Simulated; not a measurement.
Records of electronic-structure calculations.

### How much does P in Ru(0001), 2x2 scatter?

The cell holds 64 atoms: 63 Ru and 1 P. Cell: a = 5.412 Å, b = 5.412 Å, c = 34.255 Å, α = 90.0°, β = 90.0°, γ = 120.0°. It derives from Ru. Regions: lead, 40 atoms (40 Ru); scattering region, 24 atoms (23 Ru and 1 P). The structure is stacked along c, and the current runs across the ab planes.

* method: plane-wave DFT, PBE, PAW files; relaxation with the lead's layers held; PAW set soft_1 (and 2 further levels or steps)
* program: unnamed code
* settings of one run: cutoff 420 eV, 5×5×1 k-mesh, Fermi-Dirac occupations, smearing width 0.1 eV, face Ru(0001), defect P, site substitutional, lateral cell 2x2, PAW set soft 1
* cost: 3 runs, 22 min in all on 4 threads of Arm Neoverse V1, shared host (the runs of this entry)
* notes: This run has no spin polarisation although its electron count is odd. The program’s warnings: symmetry narrowed by constraints.
* share of channels that pass, rigid: 0.568
* area resistance, rigid: 0.421 fΩ m²
* resistivity per at.% from the area resistance, times 3/4, rigid: 5.90 µΩ cm
* share of channels that pass, relaxed: 0.589
* area resistance, relaxed: 0.417 fΩ m²
* resistivity per at.% from the area resistance, times 3/4, relaxed: 5.85 µΩ cm

The plane of defects adds 0.42 fΩ m². Scaled to one atomic per cent that is 7.8 µΩ cm as it stands and 5.8 with the factor 3/4 for isotropic scattering on a spherical Fermi surface; with the reflection in place of the resistance taken as linear in the density it would be 3.4. These are rough estimates of the dilute value, not bounds. One P in each 2x2 cell reflects 41 % of the lead's channels.

[Hosts, paths, dates, database ids (printed as entryN), source tags and the programs' standing remarks are cut or masked in the printed files.]
